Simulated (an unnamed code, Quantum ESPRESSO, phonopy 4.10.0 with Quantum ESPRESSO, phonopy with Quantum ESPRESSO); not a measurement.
# Cs3SI (Pm-3m): what a setting does to phonons from forces

Aim: how the phonons of Cs3SI (Pm-3m) from displaced cells move with one setting.

Method: DFT LDA, scalar-relativistic, plane waves, JTH PAW pseudopotentials (first level), in Quantum ESPRESSO 7.5.

The structure was built from a prototype and need not be the compound's stable phase.

**1. The structure**

The structure is cubic, space group Pm-3m (No. 221). Conventional cell: a = 6.669 Å, b = 6.669 Å, c = 6.669 Å, α = 90.00°, β = 90.00°, γ = 90.00°. I has 12 Cs at 4.72 Å nearest. Nearest to S lie 6 Cs at 3.33 Å. Cs has 2 S at 3.33 Å and 8 Cs at 4.72 Å and 4 I at 4.72 Å nearest. Farther neighbours and most contacts between anions are not listed.

**2. A probe with smearing**

A cheap run with smearing and empty bands tells whether the crystal has a gap, which sets the smearing width and the k meshes later on.

This step: DFT LDA, scalar-relativistic, plane waves, PAW; PAW set soft_1 (unnamed code).

Contents of input.yaml:

```yaml
crystal:
  lattice:
    - [6.669, 0.0, 0.0]
    - [0.0, 6.669, 0.0]
    - [0.0, 0.0, 6.669]
  atoms:
    - { symbol: I, position: [0.0, 0.0, 0.0] }
    - { symbol: S, position: [0.5, 0.5, 0.5] }
    - { symbol: Cs, position: [0.5, 0.5, 0.0] }
    - { symbol: Cs, position: [0.5, 0.0, 0.5] }
    - { symbol: Cs, position: [0.0, 0.5, 0.5] }
kpoints:
  mp_grid: { grid: [4, 4, 4] }
hamiltonian:
  xc: lda
  pseudopotentials: { kind: paw, paw: { folder: soft_1 }, xc_functional: pbe }
scf:
  occupations: { method: gaussian, width: 0.1 }
output:
  forces: true
  stress: true
  eigenvalues: true
```

Started as:

```bash
$ dft run input.yaml --threads 4 --pin off --max-ram 9216MiB --backend cpu --events-out ev --progress --plain --runs-dir out
```

The runs that follow: relaxing the cell, Quantum ESPRESSO LDA; displaced cells, cutoff 52 Ry; from forces to phonons, cutoff 52 Ry; forces on displaced atoms, cutoff 16 Ry; force constants by phonopy, cutoff 16 Ry; side by side: Quantum ESPRESSO LDA JTH PAW 52 (own cell) and Quantum ESPRESSO LDA JTH PAW 16; forces on displaced atoms, cutoff 24 Ry; from forces to phonons, cutoff 24 Ry; the two compared: Quantum ESPRESSO LDA JTH PAW 52 (own cell) and Quantum ESPRESSO LDA JTH PAW 24; forces on displaced atoms, cutoff 32 Ry; from forces to phonons, cutoff 32 Ry; side by side: Quantum ESPRESSO LDA JTH PAW 52 (own cell) and Quantum ESPRESSO LDA JTH PAW 32; forces on displaced atoms, cutoff 40 Ry; from forces to phonons, cutoff 40 Ry; the two compared: Quantum ESPRESSO LDA JTH PAW 52 (own cell) and Quantum ESPRESSO LDA JTH PAW 40; all levels side by side. Settings of the main run: X LDA, P JTH PAW, cutoff 52 Ry, smearing width 0.002 Ry, 4×4×4 k-mesh, own relaxed cell on, 1×1×1 supercell, displacement 0.02 Å, n displaced cells 3.

Before running: what should come out for the highest and lowest optical mode, Quantum ESPRESSO LDA JTH PAW 52 (own cell); highest and lowest optical mode, Quantum ESPRESSO LDA JTH PAW 32; and highest optical zone-centre mode (first level)?

Of the settings tried, Quantum ESPRESSO LDA JTH PAW 24, Quantum ESPRESSO LDA JTH PAW 32 and Quantum ESPRESSO LDA JTH PAW 40 hold all modes within 2 cm⁻¹ of the first run, whose highest mode lies at 164 cm⁻¹. With Quantum ESPRESSO LDA the optical modes of Cs3SI at the zone centre run from 36i to 164 cm⁻¹, so the structure is a saddle point at this level. Without the LO-TO term the highest polar mode is the transverse one. Every level has imaginary modes at the zone centre, so this structure is a saddle point.

- highest and lowest optical mode, Quantum ESPRESSO LDA JTH PAW 52 (own cell): 164 and -36 cm⁻¹
- highest and lowest optical mode, Quantum ESPRESSO LDA JTH PAW 16: 170 and -32 cm⁻¹
- highest and lowest optical mode, Quantum ESPRESSO LDA JTH PAW 24: 166 and -38 cm⁻¹
- highest and lowest optical mode, Quantum ESPRESSO LDA JTH PAW 32: 164 and -36 cm⁻¹
- highest and lowest optical mode, Quantum ESPRESSO LDA JTH PAW 40: 165 and -36 cm⁻¹
- highest optical zone-centre mode (no LO-TO term) (first level): 164.5 cm⁻¹

Against the first run, Quantum ESPRESSO LDA JTH PAW 32 comes nearest (0.2 cm⁻¹ at most) and Quantum ESPRESSO LDA JTH PAW 16 is farthest (6.0 cm⁻¹). The first run is the reference of this series, not a converged limit; all members share its relaxed cell. These are harmonic frequencies at zero temperature: anharmonic shifts and linewidths and thermal expansion are left out. Spin-orbit coupling is left out, which can matter for the heavy elements here. The unnamed code's run uses PAW files made for PBE under another functional. The structure is a hypothetical one, built on a prototype.

Wall times in the study that this comes from, which may hold more runs than are used here (LDA, Cs3SI, 5 atoms, k-mesh 4×4×4), all on 4 threads of Arm Neoverse V2, shared host:

| program | run | cutoff | supercell | runs | wall time |
| --- | --- | --- | --- | --- | --- |
| unnamed code | SCF | 420 eV | – | 1 | 2.4 s |

[Host names and launcher messages were left out of these logs when they were recorded.]

[Logs are printed without paths, hosts, clocks, repeated set-up lines and the standing remarks that a program may print on its own settings, such as how far it seeks lower states.]

[Hosts, paths, dates, database ids (printed as entryN), source tags and the programs' standing remarks are cut or masked in the printed files.]
